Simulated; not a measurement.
Records of electronic-structure calculations.

## Cd2CoN2: relaxing a made-up structure

It takes space group I4/mmm (No. 139, tetragonal). Conventional cell: a = 3.458 Å, b = 3.458 Å, c = 11.720 Å, α = 90.00°, β = 90.00°, γ = 90.00°. Nearest to Cd lie 5 N at 2.36 to 2.45 Å. Nearest to Co lie 2 N at 1.78 Å. Nearest to N lie 1 Co at 1.78 Å and 5 Cd at 2.36 to 2.45 Å. Farther neighbours and most contacts between anions are not listed.

```xyz
5
Lattice="-1.7288 1.7288 5.8602 1.7288 -1.7288 5.8602 1.7288 1.7288 -5.8602" Properties=species:S:1:pos:R:3 pbc="T T T"
Cd    0.0000    0.0000    7.5862
Cd    0.0000    0.0000    4.1342
Co    0.0000    0.0000    0.0000
N     0.0000    0.0000    9.9442
N     0.0000    0.0000    1.7762
```

* method: DFT, PBE, plane-wave PAW, files of the set soft_1, scalar-relativistic, ferromagnetic start, cell and ions relaxed at zero pressure; PAW set soft_1
* program: unnamed code
* settings: cutoff 420 eV, 11×11×11 k-mesh, Fermi-Dirac occupations, smearing width 0.05 eV, collinear spin, PAW set soft 1, starting moments 0 0 2 0 0 μB
* cost: 1 run, 2.6 min in all on 4 threads of Arm Neoverse V1, shared host (the runs of this entry)
* notes: The run is spin-polarised, with a total moment of 2.33 μB a cell (absolute 2.44).
* space group, relaxed: I4/mmm
* conventional cell: a = 3.458, b = 3.458, c = 11.720 Å; α = 90.0°, β = 90.0°, γ = 90.0°
* volume per atom: 14.01 Å³ (guess 16.03)
* total moment: 2.33 μB in the cell of 5 atoms

Cd2CoN2 relaxes to I4/mmm with a = 3.458, b = 3.458 and c = 11.720 Å. The guessed volume was 14 % too large.

### CdCo2, from a guessed structure to a relaxed one

Symmetry: Imma, No. 74, orthorhombic system. Conventional cell: a = 3.998 Å, b = 6.385 Å, c = 6.780 Å, α = 90.00°, β = 90.00°, γ = 90.00°. Nearest to Cd lie 12 Co at 2.76 to 2.97 Å. Nearest to Co lie 4 Co at 2.33 to 2.34 Å and 6 Cd at 2.76 to 2.97 Å. Farther neighbours are not listed.

```xyz
6
Lattice="-1.9992 3.1926 3.3900 1.9992 -3.1926 3.3900 1.9992 3.1926 -3.3900" Properties=species:S:1:pos:R:3 pbc="T T T"
Cd    1.9992    1.5963    2.9563
Cd    0.0000    1.5963    0.4337
Co    1.9992   -0.4291    1.0876
Co    0.0000    0.4291    4.4776
Co    0.0000    3.6217    2.3023
Co    1.9992    2.7634   -1.0876
```

- method: DFT, PBE, plane-wave PAW, files of the set soft_1, scalar-relativistic, ferromagnetic start, cell and ions relaxed at zero pressure; PAW set soft_1
- program: unnamed code
- settings: cutoff 420 eV, 8×8×8 k-mesh, Fermi-Dirac occupations, smearing width 0.05 eV, collinear spin, PAW set soft 1, starting moments 0 0 2 2 2 2 μB
- cost: 1 run, 3.1 min in all on 4 threads of Arm Neoverse V1, shared host (the runs of this entry)
- notes: The run is spin-polarised, with a total moment of 6.16 μB a cell (absolute 6.92).
- space group, relaxed: Imma
- conventional cell: a = 3.998, b = 6.385, c = 6.780 Å; α = 90.0°, β = 90.0°, γ = 90.0°
- volume per atom: 14.42 Å³ (guess 12.96)
- total moment: 6.16 μB in the cell of 6 atoms

CdCo2 relaxes to Imma with a = 3.998, b = 6.385 and c = 6.780 Å. The guessed volume was 10 % too small.

[Logs are printed without paths, hosts, clocks, repeated set-up lines and the standing remarks that a program may print on its own settings, such as how far it seeks lower states.]

[Hosts, paths, dates, database ids (printed as entryN), source tags and the programs' standing remarks are cut or masked in the printed files.]
